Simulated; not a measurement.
Entries from a set of simulations; values are calculated unless marked as measured.

Simulated STM of Rh(110)-(1x3) missing row. The cell holds 14 atoms: 14 Rh. Its edges and angles: a = 11.400 Å, b = 2.687 Å, c = 22.374 Å, α = 90.0°, β = 90.0°, γ = 90.0°. Vacuum lies along c. The calculation used plane-wave DFT, LDA, built-in PAW; Tersoff-Hamann images (and 1 further level or step), with cutoff 420 eV, 6×22×1 k-mesh, Fermi-Dirac occupations, smearing width 0.05 eV, surface Rh(110)-(1x3) missing row, biases (-0.3, -1, -2, 0.3, 1, 2) V, heights (3, 4.5) Å in one of its runs. The work function is 5.11 eV and the filled states, sample bias -0.3 V, setpoint the mean density at 3 Å are corrugation 1.3 Å, highest over Rh. The filled states, sample bias -0.3 V, setpoint the mean density at 4.5 Å are corrugation 1.0 Å, highest over Rh. The filled states, sample bias -1 V, setpoint the mean density at 3 Å are corrugation 1.4 Å, highest over Rh, the filled states, sample bias -1 V, setpoint the mean density at 4.5 Å are corrugation 0.99 Å, highest over Rh and the filled states, sample bias -2 V, setpoint the mean density at 3 Å are corrugation 1.4 Å, highest over Rh. The filled states, sample bias -2 V, setpoint the mean density at 4.5 Å are corrugation 0.99 Å, highest 1.4 Å off the nearest upper atom (Rh) and the empty states, sample bias +0.3 V, setpoint the mean density at 3 Å are corrugation 1.4 Å, highest over Rh. The empty states, sample bias +0.3 V, setpoint the mean density at 4.5 Å are corrugation 1.1 Å, highest over Rh. The empty states, sample bias +1 V, setpoint the mean density at 4.5 Å are corrugation 1.4 Å, highest over Rh and the empty states, sample bias +2 V, setpoint the mean density at 3 Å are corrugation 1.5 Å, highest over Rh. The empty states, sample bias +2 V, setpoint the mean density at 4.5 Å are corrugation 1.0 Å, highest over Rh. It took 4 runs, 11 min in all on 4 threads of Arm Neoverse V1, shared host (the runs of this entry). The bright spots lie over Rh or, by bias and height, over a site between the upper atoms in the filled states and over Rh in the empty states, with corrugations from 0.99 to 1.5 Å. Between 3 and 5 Å the density falls as exp(−2κz) with κ from 1.10 to 1.32 Å⁻¹, so the current drops by a factor of 9.0 to 14 per ångström. The program's warnings: xc potential rough in thin density. The in-plane cell was held at the value typed in, not relaxed. Spin-orbit coupling is left out, which matters for the bands of elements this heavy.

[Hosts, paths, dates, database ids (printed as entryN), source tags and the programs' standing remarks are cut or masked in the printed files.]
